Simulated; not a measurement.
# 1 ML Cr on Rh(001), 1 substrate layers: parallel and opposed starts, part 2 of 2

A self-consistent run ends on one state, which hangs on the start. Several orders of 1 ML Cr on Rh(001), 1 substrate layers are therefore started and their energies compared.

Plane-wave spin-polarised DFT; first run at PBE; each input names its own settings.

So far, largest site moment (μB): step 4 (run 1 (ferro +)) 2.72.

### 5. Start 2: antiferro q=(1/2,1/2,0) +−

Level of this step: PBE; plane-wave spin-polarised DFT, collinear, PAW, self-consistent single point; PAW set soft_1.

Wavevectors q are in fractions of the reciprocal vectors of the first cell as typed.

Now an order with opposed moments, at the same cutoff and smearing.

This order needs a doubled cell of 4 atoms.

The input, input.yaml:

```yaml
crystal:
  lattice:
    - [5.36793, 0.0, 0.0]
    - [2.683965, 2.683965, 0.0]
    - [0.0, 0.0, 15.809132]
  atoms:
    - { symbol: Rh, position: [0.0, 0.0, 0.44916217] }
    - { symbol: Rh, position: [0.5, 0.0, 0.44916217] }
    - { symbol: Cr, position: [0.0, 0.5, 0.55083783], spin: 2.5 }
    - { symbol: Cr, position: [0.5, 0.5, 0.55083783], spin: -2.5 }
magnetization:
  spin_polarized: true
kpoints:
  mp_grid: { grid: [6, 12, 1] }
hamiltonian:
  xc: pbe
  pseudopotentials: { kind: paw, paw: { folder: soft_1 } }
scf:
  occupations: { method: fermi_dirac, width: 0.1 }
  lower_state_search: "off"
checkpoint:
  write: ground.run
  compress: false
  write_wavefunctions: false
  write_every: 100000
```

Launch:

```console
> dft run input.yaml --threads 4 --pin off --max-ram 8192MiB --backend cpu --events-out ev --progress --plain --runs-dir out
```

Numbers of over 12 decimals in the logs are rounded to 6 here.

What it wrote:

```text
[...]
Crystal: 4 atoms, lattice volume = 227.767 Å³
Basis set: ecut = 420 eV, 4421 PW (Γ)
Bands: 41, of which v1, the nominal top of the filled ones, is band 31 counted from 1 (30 counted from 0)
Symmetry: 8 space group operations
[...]
k-points: 16 of 72
[...]
Starting moments: Σ|m| = 5 μB on 2 of 4 sites
Starting magnetic order: antiferromagnet; a translation exchanges its spin sublattices: spin-degenerate at every k-point
[...]
SCF iter   1: F=—  HF=-19561.023194 eV  |F-HF|=—  |Δ(HF+E_count)|=         —  Δρ=5.69e-2 (↑5.69e-2 ↓5.69e-2)  dr2=3.31e1  dr2_m=2.23e0  M=0.000 μB ∫|m|=3.489 μB  β_m=0.30  ethr=3.10e-3  ⟨swp⟩=8.7  Hψ=3146  notcnv=0
[...]
SCF iter  15: F=-19557.132047 eV  HF=-19557.132047 eV  |F-HF|=3.26e-8  |Δ(HF+E_count)|=   8.29e-8  Δρ=1.67e-6 (↑1.67e-6 ↓1.67e-6)  dr2=5.85e-8  dr2_m=8.31e-10  M=0.000 μB ∫|m|=5.708 μB  ethr=1.61e-10  ⟨swp⟩=3.0  Hψ=1430  notcnv=0
SCF 1 converged in 15 iterations: F = -19557.132047 eV  dr2 = 5.85e-8
[...]
SCF converged after 15 iterations
Magnetization: 0.0000 μB (31.0000 up, 31.0000 down)
Absolute magnetization: 5.7580 μB (∫|ρ↑−ρ↓|, with the PAW one-centre terms)
[...]
Per-site moments (μB) at R_I (Å): [(1.0646709162108004e-16, 1.025922), (-1.1330156224445857e-16, 1.025922), (2.432092, 1.025922), (-2.432092, 1.025922)]
Free energy (F): -19557.132047 eV
[...]
Internal energy: -19556.890527 eV  (E = F + TS)
E sigma→0 (E₀):  -19557.011287 eV
Entropy (-TS):   -0.241520 eV (-60.380 meV/atom)
Fermi energy:    1.226706 eV
[...]
```

Run time: 5.2 s. Hardware: 4 threads of Arm Neoverse V1, shared host; peak memory 0.59 GiB; 19 s of CPU time.

Site moment by atom:

```tsv
atom	site moment (μB)
Rh1	0.00
Rh2	0.00
Cr3	2.43
Cr4	-2.43
```

The run ends antiferromagnetic, with moments up to 2.43 μB, 56.4 meV an atom below the first run in free energy.

### 6. Start 3: antiferro q=(0,1/2,0) +−

A self-consistent run from these starting moments shows which magnetic state they lead to.

This order needs a doubled cell of 4 atoms.

This run holds the same structure in another cell (a 5.368 → 2.684 Å, b 3.796 → 5.368 Å, γ 45.0 → 90.0°).

input.yaml, the sections that differ from step 5:

```yaml
crystal:
  lattice:
    - [2.683965, 0.0, 0.0]
    - [0.0, 5.36793, 0.0]
    - [0.0, 0.0, 15.809132]
  atoms:
    - { symbol: Rh, position: [0.0, 0.0, 0.44916217] }
    - { symbol: Rh, position: [0.0, 0.5, 0.44916217] }
    - { symbol: Cr, position: [0.5, 0.25, 0.55083783], spin: 2.5 }
    - { symbol: Cr, position: [0.5, 0.75, 0.55083783], spin: -2.5 }
kpoints:
  mp_grid: { grid: [12, 6, 1] }
# magnetization, hamiltonian, scf, checkpoint: as in step 5
```

What it wrote:

```text
[...]
Crystal: 4 atoms, lattice volume = 227.767 Å³
Basis set: ecut = 420 eV, 4433 PW (Γ)
Bands: 41, of which v1, the nominal top of the filled ones, is band 31 counted from 1 (30 counted from 0)
Symmetry: 4 space group operations
[...]
k-points: 28 of 72
[...]
Starting moments: Σ|m| = 5 μB on 2 of 4 sites
[...]
Absolute magnetization: 6.4031 μB (∫|ρ↑−ρ↓|, with the PAW one-centre terms)
[...]
Per-site moments (μB) at R_I (Å): [(6.743692551366286e-17, 1.025922), (-1.1399117328980864e-16, 1.025922), (2.576821, 1.025922), (-2.576821, 1.025922)]
Free energy (F): -19557.217013 eV
[...]
Internal energy: -19556.999334 eV  (E = F + TS)
E sigma→0 (E₀):  -19557.108173 eV
Entropy (-TS):   -0.217678 eV (-54.420 meV/atom)
Fermi energy:    1.180925 eV
[...]
[key lines of the parts left out:]
SCF converged after 15 iterations
Magnetization: 0.0000 μB (31.0000 up, 31.0000 down)
```

The job ended after 7.3 s (4 threads; peak memory 0.66 GiB).

Site moment by atom:

```tsv
atom	site moment (μB)
Rh1	0.00
Rh2	0.00
Cr3	2.58
Cr4	-2.58
```

The run ends antiferromagnetic, with moments up to 2.58 μB, 77.6 meV an atom below the first run in free energy.

### 7. Energies of the orders

Lowest of the starts tried; no proof of the ground state. Ranking, by row:

```tsv
typed order	final state	order kept	energy over the lowest (meV an atom)	energy (meV a magnetic atom)	largest moment (μB)	net moment (μB a cell)	atoms
antiferro q=(0,1/2,0) +-	antiferromagnetic	yes	0	0	2.577	0	4
antiferro q=(1/2,1/2,0) +-	antiferromagnetic	yes	21.24	42.48	2.432	0	4
ferro +	ferromagnetic	yes	77.6	155.2	2.717	3.469	2
```

### 8. Do the couplings give these energies?

Couplings from a run on the lowest state (constrained moments), for some of the shells:

```tsv
pair	distance (Å)	mean J (meV)	range within the shell (meV)
Cr–Cr	2.68	-14.7	15
Cr–Cr	3.80	-12.6	0
Cr–Cr	5.37	1.89	2.2
```

With E = −Σ J e·e over ordered pairs, summed pair by pair out to 6.00 Å, the orders cost (meV a magnetic atom):

```tsv
typed order	self-consistent	from the couplings
antiferro q=(0,1/2,0) +-	0.0	0.0
antiferro q=(1/2,1/2,0) +-	42.5	9.9
ferro +	155.2	140.0
```

### 9. Results

* lowest state found: antiferromagnetic (typed antiferro q=(0,1/2,0) +−)
* largest site moment in that state: 2.58 μB
* net moment a cell in that state: 0 μB
* next state: antiferromagnetic, 42.5 meV a magnetic atom higher

Of the runs that finished, the antiferromagnetic state from the start «antiferro q=(0,1/2,0) +−» lies lowest, with moments up to 2.58 μB, 42 meV a magnetic atom below the next, another antiferromagnetic state. A coupling run on the lowest state with moments reads a negative rotation (-87 meV a cell at q = (0.45, 0.00, 0.00) of its cell, a point of a coarse mesh), so another order, collinear or not, may lie lower; for orders in the ranking the self-consistent energies outweigh this reading. The couplings rank the orders as the self-consistent runs do; the largest miss is 32.6 meV, on an order at 42.5 meV.

Caveats: Only free energies at a smearing of 0.1 eV are compared; with states at the Fermi level the differences shift at zero width. Only the starts of this study were tried; further patterns, canted and longer-period orders are not in the ranking. The program's own search for lower states was off in the run that this rests on.

[Logs and program files are shortened in this print: banners, set-up blocks, solver, clock and traceback lines can be left out without a mark of their own.]

[Logs are printed without paths, hosts, clocks, repeated set-up lines and the standing remarks that a program may print on its own settings, such as how far it seeks lower states.]

[Hosts, paths, dates, database ids (printed as entryN), source tags and the programs' standing remarks are cut or masked in the printed files.]

[Where a cell is said to come from a database of computed structures, the database is the Materials Project.]
